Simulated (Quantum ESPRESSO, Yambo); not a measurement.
# A GW chain in Yambo: BeTe (honeycomb monolayer), part 2 of 2

Aim: the G0W0 gap of BeTe (honeycomb monolayer) on PBE, step by step.

Quantum ESPRESSO 7.5 and Yambo 5.3.0; PBE and many-body steps on it, plane waves. Known limits of the many-body steps: not at the basis limit; exchange with frozen shells missing; no spin-orbit coupling.

So far. Step 3 (Bands along the symmetry lines): The gap is 3.049 eV, as in the run before at this level. Step 4 (Empty states on the mesh, 6×6×1 mesh, 102 bands): On this mesh the gap is 3.049 eV.

**5. Conversion and set-up**

This step: Yambo 5.3.0; conversion and set-up on PBE, plane waves, norm-conserving pseudopotentials.

The states are converted to the many-body program's format and the q mesh is built.

Command:

```
$ (cd o/x.save; p2y > p2y.log; mv SAVE ../..); yambo > setup.log
```

Log:

```text
 Yambo, version 5.3.0

 [02] CORE Variables Setup
 =========================

  [02.01] Unit cells
  ==================

  Cell kind             :  HCP
  Atoms in the cell     :  Be  Te
  number of Be atoms    :  1
  number of Te atoms    :  1

  List of atomic masses
  Mass of Be    :  9.012000
  Mass of Te    :  127.6000

  List of atomic coordinates    : [cc]
  Be1       : -0.38098E-09   4.3992       13.202      order 1
  Te1       :   3.80979   2.19958  13.25394  order 2

  Alat factors          :   7.61957   6.59874  26.45617 [a.u.]
  Direct lattice volume :   1330.21    [a.u.]
  Direct lattice vectors:  A[ 1 ]  A[ 2 ]  A[ 3 ]
   A[ 1 ]:  1.000000  0.000000  0.000000  [iru]
   7.619572  0.000000  0.000000  [cc]
   A[ 2 ]: -0.500000  1.000000  0.000000  [iru]
  -3.809786  6.598743  0.000000  [cc]
   A[ 3 ]:  0.000000  0.000000  1.000000  [iru]
    0.00000   0.00000  26.45617  [cc]

  Recip. lattice volume :  0.186475 [a.u.]
  Recip. lattice vectors:  B[ 1 ]  B[ 2 ]  B[ 3 ]
   B[ 1 ]:  1.000000  0.500000  0.000000  [iku]
   0.824611  0.476090 -0.000000  [cc]
   B[ 2 ]:  0.000000  1.000000  0.000000  [iku]
   0.000000  0.952179  0.000000  [cc]
   B[ 3 ]:  0.000000  0.000000  1.000000  [iku]
   0.000000 -0.000000  0.237494  [cc]

  [02.02] Symmetries
  ==================

  Inversion symmetry    : yes
  Spatial inversion     : no
  Inversion index       :   7
  K-space Time-reversal : yes
  Magnetic symmetries   : no
  Time-reversal derived K-space symmetries:   7  12
  Group table correct   : yes
  Symmetries units      :  [cc]

   [S  1]:   1.0000       0.0000       0.0000      0.76503E-17   1.0000       0.0000       0.0000       0.0000       1.0000
   [S  2]: -0.500000  0.866025  0.000000 -0.866025 -0.500000  0.000000  0.000000  0.000000  1.000000
   [S  3]: -0.500000 -0.866025  0.000000  0.866025 -0.500000  0.000000  0.000000  0.000000  1.000000
   [S  4]:  -1.0000       0.0000       0.0000     -0.76503E-17   1.0000       0.0000       0.0000       0.0000       1.0000
   [S  5]:  0.500000  0.866025  0.000000  0.866025 -0.500000  0.000000  0.000000  0.000000  1.000000
   [S  6]:  0.500000 -0.866025  0.000000 -0.866025 -0.500000  0.000000  0.000000  0.000000  1.000000
   [S* 7]:  -1.0000      -0.0000      -0.0000     -0.76503E-17  -1.0000      -0.0000      -0.0000      -0.0000      -1.0000
   [S* 8]:  0.500000 -0.866025 -0.000000  0.866025  0.500000 -0.000000 -0.000000 -0.000000 -1.000000
   [S* 9]:  0.500000  0.866025 -0.000000 -0.866025  0.500000 -0.000000 -0.000000 -0.000000 -1.000000
   [S*10]:   1.0000      -0.0000      -0.0000      0.76503E-17  -1.0000      -0.0000      -0.0000      -0.0000      -1.0000
   [S*11]: -0.500000 -0.866025 -0.000000 -0.866025  0.500000 -0.000000 -0.000000 -0.000000 -1.000000
   [S*12]: -0.500000  0.866025 -0.000000  0.866025  0.500000 -0.000000 -0.000000 -0.000000 -1.000000

  [02.03] Reciprocal space
  ========================

[...]
K/Q-points units:
  rlu = crystal or reduced units; cc = cartesian coordinates; iku = interal k-units

  K [1]          [rlu]:  0.000000  0.000000  0.000000
         WF components:  14869
  K [2]          [rlu]:  0.000000  0.166667  0.000000
         WF components:  14940
  K [3]          [rlu]:  0.000000  0.333333  0.000000
         WF components:  14880
  K [4]          [rlu]:  0.000000 -0.500000  0.000000
         WF components:  14856
  K [5]          [rlu]:  0.166667  0.166667  0.000000
         WF components:  14889
  K [6]          [rlu]:  0.166667  0.333333  0.000000
         WF components:  14858
  K [7]          [rlu]:  0.333333  0.333333  0.000000
         WF components:  14874

  [02.05] Energies & Occupations
  ==============================

  [X] === General ===
  [X] Electronic Temperature                        :  0.000000  0.000000 [eV K]
  [X] Bosonic    Temperature                        :  0.000000  0.000000 [eV K]
  [X] Finite Temperature mode                       : no
  [X] El. density                                   :  0.10146E+24 [cm-3]
  [X] Fermi Level                                   : -2.824929 [eV]

  [X] === Gaps and Widths ===
  [X] Conduction Band Min                           :  3.049452 [eV]
  [X] Valence Band Max                              :  0.000000 [eV]
  [X] Filled Bands                                  :  10
  [X] Empty Bands                                   :   11  102
  [X] Direct Gap                                    :  3.049452 [eV]
  [X] Direct Gap localized at k                     :   7
  [X] Indirect Gap                                  :  3.049452 [eV]
  [X] Indirect Gap between kpts                     :   7   7
  [X] Last valence band width                       :  1.051371 [eV]
  [X] 1st conduction band width                     :  1.640868 [eV]

  E @ K [1]:  [eV]
  -100.1312  -35.6059  -35.6059  -35.5024  -35.5024  -35.4910  -10.8401   -1.8219
[...]
occ @ K [1]
[...]
E @ K [2]:  [eV]
[...]
occ @ K [2]
[...]
E @ K [3]:  [eV]
[...]
occ @ K [3]
[...]
E @ K [4]:  [eV]
[...]
occ @ K [4]
[...]
E @ K [5]:  [eV]
[...]
occ @ K [5]
[...]
E @ K [6]:  [eV]
[...]
occ @ K [6]
[...]
E @ K [7]:  [eV]
[...]
occ @ K [7]
[...]
2.000000  2.000000  0.000000  0.000000  0.000000  0.000000  0.000000  0.000000
   0.000000  0.000000  0.000000  0.000000  0.000000  0.000000  0.000000  0.000000

 [03] Transferred momenta grid and indexing
 ==========================================

 IBZ Q-points                                      :   7
 BZ  Q-points                                      :   36

 K/Q-points units:
 rlu = crystal or reduced units; cc = cartesian coordinates; iku = interal k-units

 Q [1]          [rlu]:  0.000000  0.000000  0.000000
 Q [2]          [rlu]:  0.14723E-17  0.16667       0.0000
 Q [3]          [rlu]:  0.29446E-17  0.33333       0.0000
 Q [4]          [rlu]: -0.44169E-17 -0.50000       0.0000
 Q [5]          [rlu]:  0.166667  0.166667  0.000000
 Q [6]          [rlu]:  0.166667  0.333333  0.000000
 Q [7]          [rlu]:  0.333333  0.333333  0.000000

  [03.01] X indexes
  =================

   [03.01.01] Sigma indexes
   ========================

 [06] Game Over & Game summary
```

**6. Screening and self-energy, 6×6×1 mesh, 102 bands, screening to 129.3 eV**

G0W0 replaces the xc potential by the self-energy, built once from these orbitals. Only a window of levels is corrected, while the sums run over the empty bands that the input names.

This step: G0W0 on PBE, plane waves, norm-conserving pseudopotentials.

gw1.in

```
HF_and_locXC
gw0
dyson
ppa
em1d
rim_cut
rim_w
RandQpts= 3000000
RandGvec= 100 RL
CUTGeo= "slab z"
RandGvecW= 9 RL
EXXRLvcs= 76 Ry
VXCRLvcs= 304 Ry
Chimod= "HARTREE"
% BndsRnXp
 1 | 102 |
%
NGsBlkXp= 9.5 Ry
% LongDrXp
 1 | 1 | 0 |
%
% GbndRnge
 1 | 102 |
%
DysSolver= "n"
ExtendOut
PPAPntXp= 27.21138 eV
% QPkrange
 1 | 7 | 8 | 15 |
%
```

Command:

```
$ OMP_NUM_THREADS=1 mpirun -n 4 yambo -F gw1.in -J gw1 -C gw1 > gw1.log
```

Log:

```text
 Yambo, version 5.3.0

 [02] CORE Variables Setup
 =========================

  [... cell, symmetries and grids as in the set-up ...]

  [02.05] Energies & Occupations
  ==============================

  [X] === General ===
  [X] Electronic Temperature                        :  0.000000  0.000000 [eV K]
  [X] Bosonic    Temperature                        :  0.000000  0.000000 [eV K]
  [X] Finite Temperature mode                       : no
  [X] El. density                                   :  0.10146E+24 [cm-3]
  [X] Fermi Level                                   : -2.824929 [eV]

  [X] === Gaps and Widths ===
  [X] Conduction Band Min                           :  3.049452 [eV]
  [X] Valence Band Max                              :  0.000000 [eV]
  [X] Filled Bands                                  :  10
  [X] Empty Bands                                   :   11  102
  [X] Direct Gap                                    :  3.049452 [eV]
  [X] Direct Gap localized at k                     :   7
  [X] Indirect Gap                                  :  3.049452 [eV]
  [X] Indirect Gap between kpts                     :   7   7
  [X] Last valence band width                       :  1.051371 [eV]
  [X] 1st conduction band width                     :  1.640868 [eV]

 [03] Transferred momenta grid and indexing
 ==========================================

 IBZ Q-points                                      :   7
 BZ  Q-points                                      :   36

 K/Q-points units:
 rlu = crystal or reduced units; cc = cartesian coordinates; iku = interal k-units

 Q [1]          [rlu]:  0.000000  0.000000  0.000000
 Q [2]          [rlu]:  0.14723E-17  0.16667       0.0000
 Q [3]          [rlu]:  0.29446E-17  0.33333       0.0000
 Q [4]          [rlu]: -0.44169E-17 -0.50000       0.0000
 Q [5]          [rlu]:  0.166667  0.166667  0.000000
 Q [6]          [rlu]:  0.166667  0.333333  0.000000
 Q [7]          [rlu]:  0.333333  0.333333  0.000000

 [04] Coloumb potential Random Integration (RIM)
 ===============================================

 Performing RIM of v_slab

  [04.01] RIM initialization
  ==========================

  * Diagonal components only detected *

  8 x (sBL volume)        :  0.041439 [a.u.]
  sBZ random points       :  3000000
  Points outside the sBZ  :  24000829
  RL volume               :  0.186475 [a.u.]
  Integrated volume       :  0.186469 [a.u.]

  [04.02] RIM integrals
  =====================

  Gamma point sphere radius             :  0.037263 [a.u.]
  Points outside the sphere             :  2398884
  [Int_sBZ(q=0) 1/q^2]*(Vol_sBZ)^(-1/3) =:  7.405152
                                 should be <:  7.795600

  Summary of Coulomb integrals for non-metallic bands |Q|[au] RIM/Bare

  Q [1] 0.100000E-4 0.949914 * Q [2] 0.158697 0.962232
  Q [5] 0.274870 1.013067 * Q [3] 0.317393 1.016337
  Q [6] 0.419872 1.015368 * Q [4] 0.476090 1.013432
  Q [7] 0.549741 1.010809
  Non-periodic chartesian directions : none
  Optical renormalization            :  26.45617 [au]
  Polarizability dimension           : length

 [05] Coloumb potential CutOffslab
 =================================

 Cut directionsZ
 Slab Cutoff:Z
 Symmetry test passed : yes

 [06] Dipoles
 ============

  [06.01] Setup: observables and procedures
  =========================================

 [07] Dynamic Dielectric Matrix (PPA)
 ====================================

 [WR./gw1//ndb.pp]---------------------------------------------------------------
  Brillouin Zone Q/K grids (IBZ/BZ)                :    7   36    7   36
  RL vectors                                       :  17741 [WF]
  Coulomb cutoff potential                         : slab z
  Electronic Temperature                           :  0.000000 [K]
  Bosonic    Temperature                           :  0.000000 [K]
  PPA    diel. fun.  energies                      : Perdew, Burke & Ernzerhof(X)+Perdew, Burke & Ernzerhof(C)
  wavefunctions                                    : Perdew, Burke & Ernzerhof(X)+Perdew, Burke & Ernzerhof(C)
  Global Gauge                                     : length
  X matrix size                                    :   723
  X band range                                     :    1  102
  X e/h energy range                               : -1.000000 -1.000000 [eV]
  X Time ordering                                  : R
  X Hxc Kernel                                     : HARTREE
  X Drude frequency                                :  0.000000  0.000000
  X poles                                          :  100.0000 [o/o]
  RL vectors in the sum                            :  17741
  [r,Vnl] included                                 : yes
  Field direction                                  :  0.707107E-5  0.707107E-5   0.00000
  BZ energy Double Grid                            : no
  BZ energy DbGd points                            : 0
  BZ Q point size factor                           : -1.000000
  X Optical Averaged directions                    : none

 [08] Local Exchange-Correlation + Non-Local Fock
 ================================================

 [VXC] Plane waves :  118971
 [EXS] Plane waves :  14881

 QP @ state[ 1 ] K range:   1   7
 QP @ state[ 1 ] b range:   8  15

 [xc] Functional : Perdew, Burke & Ernzerhof(X)+Perdew, Burke & Ernzerhof(C)
 [xc] LIBXC used to calculate xc functional
  PP Number of Atomic Species                      :  2
  NLCC RL compoments                               :  118971
  PP Number of Atomic Species                      :  2
  NLCC RL compoments                               :  118971

 [xc] E_xc :  -12.26820 [Ha]
      E_xc :  -24.53641 [Ry]

  Local XC kind (lXC) : Perdew, Burke & Ernzerhof(X)+Perdew, Burke & Ernzerhof(C)
  Non-Local XC kind (nlXC) : Hartree-Fock

  Corrections @ K [1] :  [eV]
 <8|nlXC|8> = -13.29711 -0.53365E-17 <8|lXC|8> = -9.552475 -0.47204E-16
 <9|nlXC|9> = -15.27867  0.33755E-17 <9|lXC|9> = -12.36828  0.18882E-15
 <10|nlXC|10> = -15.27867  0.13928E-16 <10|lXC|10> = -12.36827 -0.39770E-32
 <11|nlXC|11> = -5.583528 -0.10693E-17 <11|lXC|11> = -9.477034 -0.37763E-15
 <12|nlXC|12> = -2.079104  0.23215E-18 <12|lXC|12> = -4.621705  0.28323E-15
 <13|nlXC|13> = -5.634415 -0.69438E-18 <13|lXC|13> = -10.26129 -0.47204E-16
 <14|nlXC|14> = -5.634418 -0.10175E-18 <14|lXC|14> = -10.26129 -0.37763E-15
 <15|nlXC|15> = -0.818000  0.81743E-20 <15|lXC|15> = -2.265418 -0.94408E-16

  Corrections @ K [2] :  [eV]
 <8|nlXC|8> = -15.05490 -0.18534E-17 <8|lXC|8> = -11.81658 -0.94408E-16
 <9|nlXC|9> = -13.27715  0.38186E-17 <9|lXC|9> = -9.671253  0.45900E-30
[...]
Corrections @ K [3] :  [eV]
[...]
Corrections @ K [4] :  [eV]
[...]
Corrections @ K [5] :  [eV]
[...]
Corrections @ K [6] :  [eV]
[...]
Corrections @ K [7] :  [eV]
[...]
<11|nlXC|11> = -3.830998  0.97809E-18 <11|lXC|11> = -7.976304  0.70649E-31
 <12|nlXC|12> = -2.363549  0.45873E-18 <12|lXC|12> = -5.921103 -0.23602E-16
 <13|nlXC|13> = -4.855334 -0.10892E-17 <13|lXC|13> = -10.50069 -0.26552E-16
 <14|nlXC|14> = -5.147415  0.21451E-17 <14|lXC|14> = -9.525803  0.11801E-16
 <15|nlXC|15> = -3.403704 -0.47161E-19 <15|lXC|15> = -7.374716 -0.27550E-25

  [08.01] Hartree-Fock occupations report
  =======================================

  [Hartree-Fock] === General ===
  [Hartree-Fock] Electronic Temperature             :  0.000000  0.000000 [eV K]
  [Hartree-Fock] Bosonic    Temperature             :  0.000000  0.000000 [eV K]
  [Hartree-Fock] Finite Temperature mode            : no
  [Hartree-Fock] El. density                        :  0.10146E+24 [cm-3]
  [Hartree-Fock] Fermi Level                        : -2.824929 [eV]

  [Hartree-Fock] === Gaps and Widths ===
  [Hartree-Fock] Conduction Band Min                :  7.023207 [eV]
  [Hartree-Fock] Valence Band Max                   : -3.167579 [eV]
  [Hartree-Fock] Filled Bands                       :  10
  [Hartree-Fock] Empty Bands                        :   11  102
  [Hartree-Fock] Direct Gap                         :  10.36234 [eV]
  [Hartree-Fock] Direct Gap localized at k          :   7
  [Hartree-Fock] Indirect Gap                       :  10.19079 [eV]
  [Hartree-Fock] Indirect Gap between kpts          :   7   4
  [Hartree-Fock] Last valence band width            :  1.254392 [eV]
  [Hartree-Fock] 1st conduction band width          :  1.916250 [eV]

 [09] Dyson equation: Newton solver
 ==================================

  [09.01] RIM-W interpolation
  ===========================

  [WARNING] RIM-W works only for 2D semiconductors with slab cutoff
  Found compatible q grid: 2D
  q_min[ 1 ]:  0.16667      0.83933E-12   0.0000     [rlu]
   0.166667  0.083333  0.000000 [iku]
  q_min[ 2 ]:  0.14723E-17  0.16667       0.0000     [rlu]
   0.14723E-17  0.16667       0.0000     [iku]
  G-vectors :   9
  G-vectors loaded:   61
  Number of interpolated frequencies:  2

  Evaluating coefficients q = 0
  Evaluating coefficients q = 0

  [09.02] RIM-W integrals
  =======================

  8 x (sBL volume)        :  0.041439 [a.u.]
  sBZ random points       :  3000000
  Points outside the sBZ  :  24000829
  RL volume               :  0.186475 [a.u.]
  Integrated volume       :  0.186469 [a.u.]

  [09.03] RIM integrals
  =====================

  Comparison between head Wc = W - v averages: < Wc > [au] RIM-W/RIM

   < -Wc [Q = 1] > 0.182286E-1 0.128504E-4 * < -Wc [Q = 2] > 0.003948 0.003796
   < -Wc [Q = 3] > 0.755047E-3 0.739634E-3 * < -Wc [Q = 4] > 0.252725E-3 0.249236E-3
   < -Wc [Q = 5] > 0.001098 0.001073 * < -Wc [Q = 6] > 0.363111E-3 0.358377E-3
   < -Wc [Q = 7] > 0.175116E-3 0.173899E-3

  Comparison between head Wc = W - v averages: < Wc > [au] RIM-W/RIM

   < -Wc [G = 1,G`=0] > 0.182286E-1 0.128504E-4 * < -Wc [G = 2,G`=0] >-0.001432 0.000000
   < -Wc [G = 3,G`=0] >-0.001432 0.000000 * < -Wc [G = 4,G`=0] > 0.896743E-4  0.00000
   < -Wc [G = 5,G`=0] > 0.896743E-4  0.00000 * < -Wc [G = 6,G`=0] >-0.321585E-4  0.00000
   < -Wc [G = 7,G`=0] >-0.321584E-4  0.00000 * < -Wc [G = 8,G`=0] >-0.195053E-5  0.00000
   < -Wc [G = 9,G`=0] >-0.195053E-5  0.00000

 [10] G0W0 (W PPA)
 =================

 [  GW  ] Bands range     :    1  102
 [GW/PPA] G damping       :  0.100000 [eV]

 QP @ state[ 1 ] K range:   1   7
 QP @ state[ 1 ] b range:   8  15

  Sc/G bands                                       :    1  102
  Sc/G damping                                     :  0.100000 ev
  Sc bands terminator                              : no
  Sx RL components                                 :  14881

  QP @ state[ 1 ] K range                          :   1   7
  QP @ state[ 1 ] b range                          :   8  15
  GF energies kind                                 : Perdew, Burke & Ernzerhof(X)+Perdew, Burke & Ernzerhof(C)
  GF WF`s kind                                     : Perdew, Burke & Ernzerhof(X)+Perdew, Burke & Ernzerhof(C)
  Xs energies kind                                 : Perdew, Burke & Ernzerhof(X)+Perdew, Burke & Ernzerhof(C)
  Xs WF`s kind                                     : Perdew, Burke & Ernzerhof(X)+Perdew, Burke & Ernzerhof(C)

 [14] Game Over & Game summary
```

Numbers from this step:

```
G0W0 gap on the mesh                         : 5.578 eV
starting gap on the mesh                     : 3.049 eV
k of the valence top                         : 0.3333, 0.3333, 0
k of the conduction bottom                   : 0.3333, 0.3333, 0
least direct G0W0 gap on the computed points : 5.578 eV
Z at the valence top                         : 0.7947
Z at the conduction bottom                   : 0.8010
```

The gap on the mesh goes from 3.05 eV to 5.58 eV, a correction of +2.53 eV.

Limits: finite bands, cutoff and mesh; exchange with frozen shells missing; no spin-orbit coupling. v1 is the top filled band, c1 the lowest empty one. Levels before and after the correction, in eV, zero at the valence-band top of each column:

|  | conduction bottom | valence top |
| --- | --- | --- |
| Kohn-Sham | 3.05 | 0.00 |
| G0W0 | 5.58 | 0.00 |

|  | level | energy (eV) |
| --- | --- | --- |
| Kohn-Sham | (0.333 0.333 0) v3 | -3.917 |
| Kohn-Sham | (0.333 0.333 0) v2 | -3.403 |
| Kohn-Sham | (0.333 0.333 0) v1 | 0.000 |
| Kohn-Sham | (0.333 0.333 0) c1 | 3.049 |
| Kohn-Sham | (0.333 0.333 0) c2 | 6.332 |
| Kohn-Sham | (0.333 0.333 0) c3 | 6.852 |
| Kohn-Sham | (0.333 0.333 0) c4 | 7.642 |
| G0W0 | (0.333 0.333 0) v3 | -3.901 |
| G0W0 | (0.333 0.333 0) v2 | -3.376 |
| G0W0 | (0.333 0.333 0) v1 | 0.000 |
| G0W0 | (0.333 0.333 0) c1 | 5.578 |
| G0W0 | (0.333 0.333 0) c2 | 8.724 |
| G0W0 | (0.333 0.333 0) c3 | 9.909 |
| G0W0 | (0.333 0.333 0) c4 | 10.144 |

**7. Where the time went**

Times are wall times on the hardware named with each run, good to a factor of about two.

| step | time | memory (GiB) |
| --- | --- | --- |
| ground state | 11 s | 0.5 |
| bands along the symmetry lines | 9.3 s | 0.41 |
| empty states on the mesh | 21 s | 0.83 |

**8. Summary of results**

```
PBE gap              : 3.05 eV, direct
G0W0 gap on the mesh : 5.58 eV
GW settings          : 6×6×1 mesh, 102 bands, screening to 129.3 eV, Godby-Needs plasmon pole
known limits         : not at the basis limit; exchange with frozen shells missing; no spin-orbit coupling
```

**Reading.** G0W0 moves the gap on the mesh from 3.05 eV to 5.58 eV (+2.53 eV), with Z of 0.79 and 0.80 at the edges. The dearest step here is «screening and self-energy». Bands and cutoff are finite, so the gap is not at the basis limit. The miss can reach some tenths of an eV and take either sign; the mesh is an error of its own. The norm-conserving file of at least one element keeps a d shell over frozen s and p shells of the same row. Exchange with those shells is missing from the self-energy, an error of 0.3 to 0.9 eV in cases checked, whose sign depends on which edge lies on those atoms. The many-body steps are scalar-relativistic: spin-orbit coupling is not in them.

[Paths, hosts, dates, memory and timing lines, banners, echoed tables and standing remarks are left out of the program output.]

[Logs are printed without paths, hosts, clocks, repeated set-up lines and the standing remarks that a program may print on its own settings, such as how far it seeks lower states.]

[Runs of the session that timed out or met a known fault of the program may be left out.]

[Hosts, paths, dates, database ids (printed as entryN), source tags and the programs' standing remarks are cut or masked in the printed files.]
